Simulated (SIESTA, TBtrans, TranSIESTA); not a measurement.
**Nb chain with one bond drawn out by 2.0 Å: electron transport**

Wanted: T(E) and the current-voltage curve of Nb chain with one bond drawn out by 2.0 Å. The current runs along the third cell vector; the first and last atoms are layers of the leads.

Method: PBEsol, numerical atomic orbitals (SZP), PseudoDojo norm-conserving files converted to PSML; Green functions with half-infinite leads, in the first sound run; inputs show where later runs differ, in SIESTA 5.4.2, TranSIESTA 5.4.2 and TBtrans 5.4.2.

Report form: the programs' logs are mostly left out.

### 1. Set-up

The cell holds 12 atoms: 12 Nb. Its edges and angles: a = 9.000 Å, b = 9.000 Å, c = 30.200 Å, α = 90.0°, β = 90.0°, γ = 90.0°. Regions: left electrode layer, 4 atoms (4 Nb); scattering region, 4 atoms (4 Nb); right electrode layer, 4 atoms (4 Nb). Vacuum lies along a and b. The structure's axis is c.

Structure file:

```
Nb
1.0
     9.00000    0.00000    0.00000
     0.00000    9.00000    0.00000
     0.00000    0.00000   30.20000
Nb
12
Cartesian
  4.5000 4.5000 1.1750
  4.5000 4.5000 3.5250
  4.5000 4.5000 5.8750
  4.5000 4.5000 8.2250
  4.5000 4.5000 10.5750
  4.5000 4.5000 12.9250
  4.5000 4.5000 17.2750
  4.5000 4.5000 19.6250
  4.5000 4.5000 21.9750
  4.5000 4.5000 24.3250
  4.5000 4.5000 26.6750
  4.5000 4.5000 29.0250
```

### 2. Bulk run of the lead

The half-infinite leads enter through self-energies, which come from the Hamiltonian of one bulk principal layer. This run also gives the lead's Fermi level, to which the junction is matched.

The input, ELEC.fdf:

```
SystemLabel ELEC
NumberOfAtoms 4
NumberOfSpecies 1
%block ChemicalSpeciesLabel
  1 41 Nb
%endblock ChemicalSpeciesLabel
LatticeConstant 1.0 Ang
%block LatticeVectors
  9.000000 0.000000 0.000000
  0.000000 9.000000 0.000000
  0.000000 0.000000 9.400000
%endblock LatticeVectors
AtomicCoordinatesFormat Ang
%block AtomicCoordinatesAndAtomicSpecies
  4.500000 4.500000 1.175000 1
  4.500000 4.500000 3.525000 1
  4.500000 4.500000 5.875000 1
  4.500000 4.500000 8.225000 1
%endblock AtomicCoordinatesAndAtomicSpecies
XC.Functional GGA
XC.Authors PBEsol
PAO.BasisSize SZP
PAO.EnergyShift 0.01 Ry
PAO.SplitNorm 0.15
Mesh.Cutoff 300 Ry
ElectronicTemperature 300 K
Spin non-polarized
MaxSCFIterations 200
SCF.MustConverge true
SCF.DM.Tolerance 0.0001
SCF.H.Tolerance 0.001 eV
SCF.Mixer.Method Pulay
SCF.Mixer.Weight 0.1
SCF.Mixer.History 10
WriteMullikenPop 1
%block kgrid.MonkhorstPack
  1 0 0 0.0
  0 1 0 0.0
  0 0 32 0.0
%endblock kgrid.MonkhorstPack
Diag.ParallelOverK true
TS.HS.Save true
TS.DE.Save true
```

The run is started by

```bash
$ OMP_NUM_THREADS=1 mpirun -n 4 siesta ELEC.fdf > main.lead.out
```

Run time: 5 s. Hardware: 4 MPI ranks of Arm Neoverse V1, shared host; peak memory 0.77 GiB.

Numbers from this step:

```yaml
free_energy: -6750.9644 eV
fermi_energy: -3.606 eV
orbitals: 52
largest_coupling_past_the_next_principal_layer: 0 eV
```

SIESTA lists orbital radii in bohr. The longest on the lead's atoms, 7.91 bohr, is 4.18 Å, so two such orbitals overlap up to 8.37 Å; the nearest atoms of layers two apart are 11.75 Å apart. The projectors of the pseudopotentials let the Hamiltonian reach a little farther than the overlap.

The open system couples each principal layer to its neighbours alone. The stored Hamiltonian has no element past the next layer.

### 3. The junction at zero bias, case first run

This step: PBEsol, numerical atomic orbitals (SZP), PseudoDojo norm-conserving files converted to PSML; open system by non-equilibrium Green functions (TranSIESTA 5.4.2).

Now the junction itself. A periodic cycle gives a start, then the density is found from Green functions with open boundaries, summed on a complex contour that starts below the deepest valence shell.

The input, DEV.fdf:

```
SystemLabel DEV
NumberOfAtoms 12
NumberOfSpecies 1
%block ChemicalSpeciesLabel
  1 41 Nb
%endblock ChemicalSpeciesLabel
LatticeConstant 1.0 Ang
%block LatticeVectors
  9.000000 0.000000 0.000000
  0.000000 9.000000 0.000000
  0.000000 0.000000 30.200000
%endblock LatticeVectors
AtomicCoordinatesFormat Ang
%block AtomicCoordinatesAndAtomicSpecies
  4.500000 4.500000 1.175000 1
  4.500000 4.500000 3.525000 1
  4.500000 4.500000 5.875000 1
  4.500000 4.500000 8.225000 1
  4.500000 4.500000 10.575000 1
  4.500000 4.500000 12.925000 1
  4.500000 4.500000 17.275000 1
  4.500000 4.500000 19.625000 1
  4.500000 4.500000 21.975000 1
  4.500000 4.500000 24.325000 1
  4.500000 4.500000 26.675000 1
  4.500000 4.500000 29.025000 1
%endblock AtomicCoordinatesAndAtomicSpecies
XC.Functional GGA
XC.Authors PBEsol
PAO.BasisSize SZP
PAO.EnergyShift 0.01 Ry
PAO.SplitNorm 0.15
Mesh.Cutoff 300 Ry
ElectronicTemperature 300 K
Spin non-polarized
MaxSCFIterations 200
SCF.MustConverge true
SCF.DM.Tolerance 0.002
SCF.H.Tolerance 0.03 eV
TS.SCF.DM.Tolerance 0.0001
TS.SCF.H.Tolerance 2.205e-04 Ry
SCF.Mixer.Method Pulay
SCF.Mixer.Weight 0.1
SCF.Mixer.History 10
WriteMullikenPop 1
%block kgrid.MonkhorstPack
  1 0 0 0.0
  0 1 0 0.0
  0 0 5 0.0
%endblock kgrid.MonkhorstPack
%block TS.Elecs
  Left
  Right
%endblock TS.Elecs
%block TS.Elec.Left
  HS ELEC.TSHS
  DM-init bulk
  chemical-potential Left
  semi-inf-direction -A3
  electrode-position 1
  bulk true
  Eta 0.0001 eV
  Out-of-core true
  tbt.Out-of-core false
%endblock TS.Elec.Left
%block TS.Elec.Right
  HS ELEC.TSHS
  DM-init bulk
  chemical-potential Right
  semi-inf-direction +A3
  electrode-position end -1
  bulk true
  Eta 0.0001 eV
  Out-of-core true
  tbt.Out-of-core false
%endblock TS.Elec.Right
%block TS.ChemPots
  Left
  Right
%endblock TS.ChemPots
%block TS.ChemPot.Left
  mu V/2
  contour.eq
    begin
      C-Left
      T-Left
    end
%endblock TS.ChemPot.Left
%block TS.Contour.C-Left
  part circle
  from -80.0 eV + V/2 to -10 kT + V/2
  points 40
  method g-legendre
%endblock TS.Contour.C-Left
%block TS.Contour.T-Left
  part tail
  from prev to inf
  points 10
  method g-fermi
%endblock TS.Contour.T-Left
%block TS.ChemPot.Right
  mu -V/2
  contour.eq
    begin
      C-Right
      T-Right
    end
%endblock TS.ChemPot.Right
%block TS.Contour.C-Right
  part circle
  from -80.0 eV - V/2 to -10 kT - V/2
  points 40
  method g-legendre
%endblock TS.Contour.C-Right
%block TS.Contour.T-Right
  part tail
  from prev to inf
  points 10
  method g-fermi
%endblock TS.Contour.T-Right
TS.Elecs.Neglect.Principal true
TS.Contours.Eq.Pole 2.5 eV
%block TS.Contours.nEq
  neq
%endblock TS.Contours.nEq
%block TS.Contour.nEq.neq
  part line
  from -|V|/2 - 5 kT to |V|/2 + 5 kT
  delta 0.02 eV
  method mid-rule
%endblock TS.Contour.nEq.neq
SaveElectrostaticPotential true
DM.UseSaveDM true
SolutionMethod transiesta
TS.Voltage 0 eV
TS.SCF.dQ.Converge false
TS.Contours.nEq.Eta 0.005 eV
```

The run is started by

```bash
$ OMP_NUM_THREADS=1 mpirun -n 4 siesta DEV.fdf > main.scf0.out
```

Elapsed: 34 s, on 4 MPI ranks; peak memory 1.1 GiB.

This step gave:

```yaml
orbitals: 156
excess_charge_of_the_open_region: 0.0206 e
```

The open region is not held to a fixed charge; it ends 0.021 electron over neutrality, which is small. The largest force on an atom between the electrode layers and over 3 Å from them is 2.2 eV/Å, so this geometry lies well off its minimum at this level.

### 4. Transmission at zero bias, case first run

This step: PBEsol, numerical atomic orbitals (SZP), PseudoDojo norm-conserving files converted to PSML; open system by non-equilibrium Green functions (TBtrans 5.4.2).

With the Hamiltonian fixed, the transmission follows on an energy grid along the real axis; no further self-consistency is needed.

The input, TBT.fdf:

```
TS.Voltage 0 eV
%block TBT.k
  1 0 0 0.0
  0 1 0 0.0
  0 0 1 0.0
%endblock TBT.k
%block TBT.Contour.line
  from -2.0125 eV to 2.0125 eV
  delta 0.025 eV
  method mid-rule
%endblock TBT.Contour.line
TBT.T.Bulk true
TBT.DOS.Gf true
TBT.T.Eig 3
TBT.Elecs.Eta 0.0001 eV
TBT.DOS.A true
TBT.Current.Orb true
%include DEV.fdf
```

The run is started by

```bash
$ OMP_NUM_THREADS=1 mpirun -n 4 tbtrans TBT.fdf > main.tbt0.out
```

It took 1.4 s on 4 MPI ranks; peak memory 0.18 GiB.

Numbers from this step:

```
transmission at the Fermi level : 0.8455
open channels of the lead       : 5.997
conductance                     : 0.8450 G₀
thermopower                     : -0.9277 μV/K
```

One spin. Table of transmission by energy, zero at the Fermi level:

```
energy (eV)  transmission
     -2.000        0.0968
     -1.800         0.140
     -1.600         0.201
     -1.400         0.343
     -1.200         0.471
     -1.000         0.587
     -0.800         0.681
     -0.600         0.745
     -0.400         0.785
     -0.200         0.816
      0.000         0.846
      0.200         0.862
      0.400         0.880
      0.600         0.902
      0.800         0.924
      1.000         0.946
      1.200         0.967
      1.400         0.986
      1.600         0.999
      1.675          1.00
      1.800         0.996
      2.000         0.973
```

Mulliken DOS an atom, one spin over height of the atomic layer and energy from the Fermi level.

Values in states/eV, 22 rows by 4 columns, each cell a mean:
```
0.50 0.35 0.35 0.50
2.39 0.77 0.77 2.39
2.19 0.87 0.87 2.19
1.78 0.93 0.93 1.78
1.40 1.00 1.00 1.40
1.06 1.10 1.10 1.06
0.76 1.23 1.23 0.76
0.48 1.45 1.45 0.48
0.28 1.77 1.77 0.28
0.31 2.30 2.30 0.31
0.95 3.08 3.08 0.95
2.08 3.12 3.12 2.08
1.36 1.70 1.70 1.36
0.41 1.04 1.04 0.41
0.55 1.08 1.08 0.55
0.73 1.09 1.09 0.73
0.91 1.05 1.05 0.91
1.04 0.97 0.97 1.04
0.99 0.80 0.80 0.99
0.73 0.58 0.58 0.73
0.78 0.51 0.51 0.78
0.79 0.44 0.44 0.79
```
Columns: height of the atomic layer (Å) from 10.6 to 19.6 (not evenly spaced); rows upwards: energy from the Fermi level (eV) from -2 to 2.

One spin. The open channels of the lead by energy, zero at the Fermi level:

```
energy (eV)  open channels of the lead
     -2.000                       3.00
     -1.800                       3.00
     -1.600                       3.00
     -1.400                       4.00
     -1.200                       4.00
     -1.000                       4.00
     -0.800                       4.00
     -0.600                       4.00
     -0.400                       4.00
     -0.200                       6.00
      0.000                       6.00
      0.200                       6.00
      0.400                       6.00
      0.600                       6.00
      0.800                       6.00
      1.000                       6.00
      1.200                       6.00
      1.400                       6.00
      1.600                       6.00
      1.800                       5.99
      2.000                       2.00
```

One spin; device region. Density of states, device against energy, zero at the Fermi level; read off at these points:

energy (eV), density of states, device (states/eV) and a bar from the least value:
```
    -2.00        2.4 ####
    -1.90        2.5 ####
    -1.80        2.6 ####
    -1.70        2.6 ####
    -1.60        2.6 #####
    -1.50        2.6 #####
    -1.40        3.6 ########
    -1.30        3.9 #########
    -1.20        4.0 #########
    -1.15        4.0 #########
    -1.10        4.0 #########
    -1.00        3.9 #########
    -0.90        3.8 ########
    -0.80        3.6 ########
    -0.70        3.4 #######
    -0.60        3.2 ######
    -0.50        3.0 ######
    -0.40        2.8 #####
    -0.30        5.5 #############
    -0.20        9.1 #########################
    -0.10       10.8 ##############################
    -0.08       10.8 ##############################
     0.00        9.9 ###########################
     0.10        7.9 #####################
     0.20        6.1 ###############
     0.30        4.9 ############
     0.40        4.3 ##########
     0.50        4.0 #########
     0.60        3.8 ########
     0.70        3.8 ########
     0.80        3.9 #########
     0.90        4.1 #########
     1.00        4.3 ##########
     1.10        4.5 ###########
     1.20        4.8 ###########
     1.30        5.1 ############
     1.40        5.5 #############
     1.50        5.9 ###############
     1.60        6.3 ################
     1.70        6.6 #################
     1.72        6.6 #################
     1.80        6.3 ################
     1.90        1.6 #
     2.00        1.2
```

Table of eigenchannel transmission by energy, zero at the Fermi level:

```csv
energy (eV),channel 1,channel 2,channel 3
-2.000,0.0948,0.00103,0.00103
-1.900,0.114,0.00135,0.00135
-1.800,0.137,0.00173,0.00173
-1.700,0.164,0.00216,0.00216
-1.600,0.196,0.00266,0.00266
-1.500,0.240,0.00321,0.00321
-1.400,0.335,0.00382,0.00382
-1.300,0.398,0.00448,0.00448
-1.200,0.458,0.00518,0.00518
-1.100,0.515,0.00591,0.00591
-1.000,0.569,0.00666,0.00666
-0.900,0.616,0.00742,0.00742
-0.800,0.657,0.00818,0.00818
-0.700,0.691,0.00892,0.00892
-0.600,0.717,0.00965,0.00965
-0.500,0.738,0.0104,0.0104
-0.400,0.755,0.0110,0.0110
-0.300,0.768,0.0117,0.0117
-0.200,0.780,0.0123,0.0123
-0.100,0.791,0.0129,0.0129
0.000,0.801,0.0135,0.0135
0.100,0.811,0.0141,0.0141
0.200,0.821,0.0147,0.0147
0.300,0.831,0.0152,0.0152
0.400,0.841,0.0158,0.0158
0.500,0.852,0.0164,0.0164
0.600,0.862,0.0171,0.0171
0.700,0.873,0.0177,0.0177
0.800,0.883,0.0184,0.0184
0.900,0.893,0.0192,0.0192
1.000,0.903,0.0199,0.0199
1.100,0.913,0.0207,0.0207
1.200,0.922,0.0215,0.0215
1.300,0.930,0.0223,0.0223
1.400,0.938,0.0228,0.0228
1.500,0.946,0.0230,0.0230
1.600,0.952,0.0225,0.0225
1.700,0.958,0.0205,0.0205
1.800,0.964,0.0155,0.0155
1.900,0.968,0.00411,0.00411
2.000,0.972,3.4e-4,3.3e-9
```

The conductance is 0.845 G0. The largest eigenchannels at the Fermi level pass 0.80, 0.014 and 0.014. By hand: With G0 = 2e²/h = 77.48 µS, G = 0.845 × 77.48 µS = 65.5 µS, a resistance of 15.3 kΩ. Mott's formula S = −(π²k²T/3e) d ln T/dE has the factor 7.33 µV/K × eV at 300 K; T(−0.05 eV) = 0.8397 and T(+0.05 eV) = 0.8501 give a slope of 0.123 per eV and S ≈ -0.904 µV/K, against -0.928 from the full integral.

### 5. The open system under bias, bias 0.2 V

This step: PBEsol, numerical atomic orbitals (SZP), PseudoDojo norm-conserving files converted to PSML; open system by non-equilibrium Green functions (TranSIESTA 5.4.2).

The lower lead's level is set to +0.1 eV and the upper one's to -0.1 eV. The run starts from the density of the voltage before, since a large jump in bias often fails to converge.

Edit DEV.fdf of step 3 so:

```diff
@@ -35,3 +35,3 @@
 Spin non-polarized
-MaxSCFIterations 200
+MaxSCFIterations 120
 SCF.MustConverge true
@@ -40,6 +40,6 @@
 TS.SCF.DM.Tolerance 0.0001
-TS.SCF.H.Tolerance 2.205e-04 Ry
+TS.SCF.H.Tolerance 3.675e-04 Ry
 SCF.Mixer.Method Pulay
 SCF.Mixer.Weight 0.1
-SCF.Mixer.History 10
+SCF.Mixer.History 4
 WriteMullikenPop 1
@@ -134,3 +134,3 @@
 SolutionMethod transiesta
-TS.Voltage 0 eV
+TS.Voltage 0.2 eV
 TS.SCF.dQ.Converge false
```

The run is started by

```bash
$ OMP_NUM_THREADS=1 mpirun -n 4 siesta DEV.fdf > main.scf0.2.out
```

The job ended after 27 s (4 MPI ranks; peak memory 1.1 GiB).

Electrostatic, mean over the points within 1.5 Å of the atoms' projections. The potential energy less that at 0 V, bias 0.2 V by z:

z (Å), potential energy less that at 0 V, bias 0.2 V (eV) and a bar from the least value:
```
        0      0.100 ############################
        1      0.099 ############################
        2      0.097 ############################
        3      0.096 ###########################
        4      0.095 ###########################
        5      0.095 ###########################
        6      0.096 ###########################
        7      0.099 ############################
        8      0.105 #############################
        9      0.099 ############################
       10      0.096 ###########################
       11      0.092 ###########################
       12      0.077 #########################
       13      0.115 ##############################
       14      0.060 #######################
       15      0.004 ###############
       16     -0.046 ########
       17     -0.109 
       18     -0.085 ###
       19     -0.082 ####
       20     -0.099 #
       21     -0.095 ##
       22     -0.107 
       23     -0.100 #
       24     -0.097 ##
       25     -0.096 ##
       26     -0.096 ##
       27     -0.097 ##
       28     -0.098 #
       29     -0.099 #
       30     -0.100 #
```

The open region is not held to a fixed charge; it ends 0.021 electron over neutrality, which is small.

### 6. Transmission and current under bias, bias 0.2 V

This step: PBEsol, numerical atomic orbitals (SZP), PseudoDojo norm-conserving files converted to PSML; open system by non-equilibrium Green functions (TBtrans 5.4.2).

The transmission is formed anew from the Hamiltonian under bias, and the current is its integral weighted by the difference of the leads' Fermi functions.

Edit TBT.fdf of step 4 so:

```diff
@@ -1,2 +1,2 @@
-TS.Voltage 0 eV
+TS.Voltage 0.2 eV
 %block TBT.k
```

The run is started by

```bash
$ OMP_NUM_THREADS=1 mpirun -n 4 tbtrans TBT.fdf > main.tbt0.2.out
```

Elapsed: 1.4 s, on 4 MPI ranks; peak memory 0.19 GiB.

This step gave:

```
transmission at the Fermi level : 0.8437
current                         : 1.31e-5 A, both spins
```

One spin; bias 0.2 V. Transmission against energy, zero at the mean Fermi level:

| energy (eV) | transmission |
| --- | --- |
| -2.000 | 0.0967 |
| -1.900 | 0.117 |
| -1.800 | 0.140 |
| -1.700 | 0.168 |
| -1.600 | 0.203 |
| -1.500 | 0.260 |
| -1.400 | 0.316 |
| -1.300 | 0.408 |
| -1.200 | 0.472 |
| -1.100 | 0.532 |
| -1.000 | 0.587 |
| -0.900 | 0.637 |
| -0.800 | 0.680 |
| -0.700 | 0.715 |
| -0.600 | 0.743 |
| -0.500 | 0.766 |
| -0.400 | 0.784 |
| -0.300 | 0.800 |
| -0.200 | 0.814 |
| -0.100 | 0.830 |
| 0.000 | 0.844 |
| 0.100 | 0.854 |
| 0.200 | 0.862 |
| 0.300 | 0.871 |
| 0.400 | 0.881 |
| 0.500 | 0.891 |
| 0.600 | 0.902 |
| 0.700 | 0.913 |
| 0.800 | 0.924 |
| 0.900 | 0.935 |
| 1.000 | 0.946 |
| 1.100 | 0.957 |
| 1.200 | 0.967 |
| 1.300 | 0.977 |
| 1.400 | 0.985 |
| 1.500 | 0.992 |
| 1.600 | 0.997 |
| 1.650 | 0.998 |
| 1.700 | 0.997 |
| 1.800 | 0.983 |
| 1.900 | 0.969 |
| 2.000 | 0.973 |

The current is 13.1 μA for both spins, so I/V is 0.843 G0. TBtrans prints one spin, half of that. By hand: Landauer's sum over the window from -0.1 to 0.1 eV: T at five even points is 0.830, 0.837, 0.844, 0.849, 0.854, Simpson's rule gives a mean of 0.843, and I ≈ 77.48 µS × 0.843 × 0.2 V = 13.1 μA, with sharp Fermi edges.

### 7. The open system under bias, bias 0.4 V

This step: PBEsol, numerical atomic orbitals (SZP), PseudoDojo norm-conserving files converted to PSML; open system by non-equilibrium Green functions (TranSIESTA 5.4.2).

The bias moves on to 0.4 V from the last converged density.

Edit DEV.fdf of step 5 so:

```diff
@@ -134,3 +134,3 @@
 SolutionMethod transiesta
-TS.Voltage 0.2 eV
+TS.Voltage 0.4 eV
 TS.SCF.dQ.Converge false
```

The run is started by

```bash
$ OMP_NUM_THREADS=1 mpirun -n 4 siesta DEV.fdf > main.scf0.4.out
```

Elapsed: 23 s, on 4 MPI ranks; peak memory 1.1 GiB.

Electrostatic, mean over the points within 1.5 Å of the atoms' projections. Table of potential energy less that at 0 V, bias 0.4 V by z:

| z (Å) | potential energy less that at 0 V, bias 0.4 V (eV) |
| --- | --- |
| 0 | 0.200 |
| 1 | 0.197 |
| 2 | 0.195 |
| 3 | 0.192 |
| 4 | 0.190 |
| 5 | 0.189 |
| 6 | 0.190 |
| 7 | 0.196 |
| 8 | 0.208 |
| 9 | 0.195 |
| 10 | 0.191 |
| 11 | 0.182 |
| 12 | 0.150 |
| 13 | 0.228 |
| 14 | 0.114 |
| 15 | 0.00271 |
| 16 | -0.0964 |
| 17 | -0.221 |
| 18 | -0.174 |
| 19 | -0.167 |
| 20 | -0.200 |
| 21 | -0.192 |
| 22 | -0.215 |
| 23 | -0.201 |
| 24 | -0.194 |
| 25 | -0.192 |
| 26 | -0.192 |
| 27 | -0.194 |
| 28 | -0.196 |
| 29 | -0.198 |
| 30 | -0.201 |

The open region is not held to a fixed charge; it ends 0.020 electron over neutrality, which is small.

### 8. Transmission and current under bias, bias 0.4 V

This step: PBEsol, numerical atomic orbitals (SZP), PseudoDojo norm-conserving files converted to PSML; open system by non-equilibrium Green functions (TBtrans 5.4.2).

Edit TBT.fdf of step 6 so:

```diff
@@ -1,2 +1,2 @@
-TS.Voltage 0.2 eV
+TS.Voltage 0.4 eV
 %block TBT.k
```

The run is started by

```bash
$ OMP_NUM_THREADS=1 mpirun -n 4 tbtrans TBT.fdf > main.tbt0.4.out
```

It took 1.4 s on 4 MPI ranks; peak memory 0.19 GiB.

One spin; bias 0.4 V. Transmission against energy, zero at the mean Fermi level:

```
energy (eV)  transmission
     -2.000        0.0965
     -1.800         0.141
     -1.600         0.215
     -1.400         0.309
     -1.200         0.474
     -1.000         0.589
     -0.800         0.677
     -0.600         0.740
     -0.400         0.782
     -0.200         0.812
      0.000         0.840
      0.200         0.863
      0.400         0.882
      0.600         0.903
      0.800         0.925
      1.000         0.947
      1.200         0.967
      1.400         0.984
      1.575         0.992
      1.600         0.991
      1.800         0.964
      2.000         0.972
```

The current is 26.0 μA for both spins, so I/V is 0.839 G0. TBtrans prints one spin, half of that.

(Part 1 of 2 ends here.)

[Logs are printed without paths, hosts, clocks, repeated set-up lines and the standing remarks that a program may print on its own settings, such as how far it seeks lower states.]

[Hosts, paths, dates, database ids (printed as entryN), source tags and the programs' standing remarks are cut or masked in the printed files.]
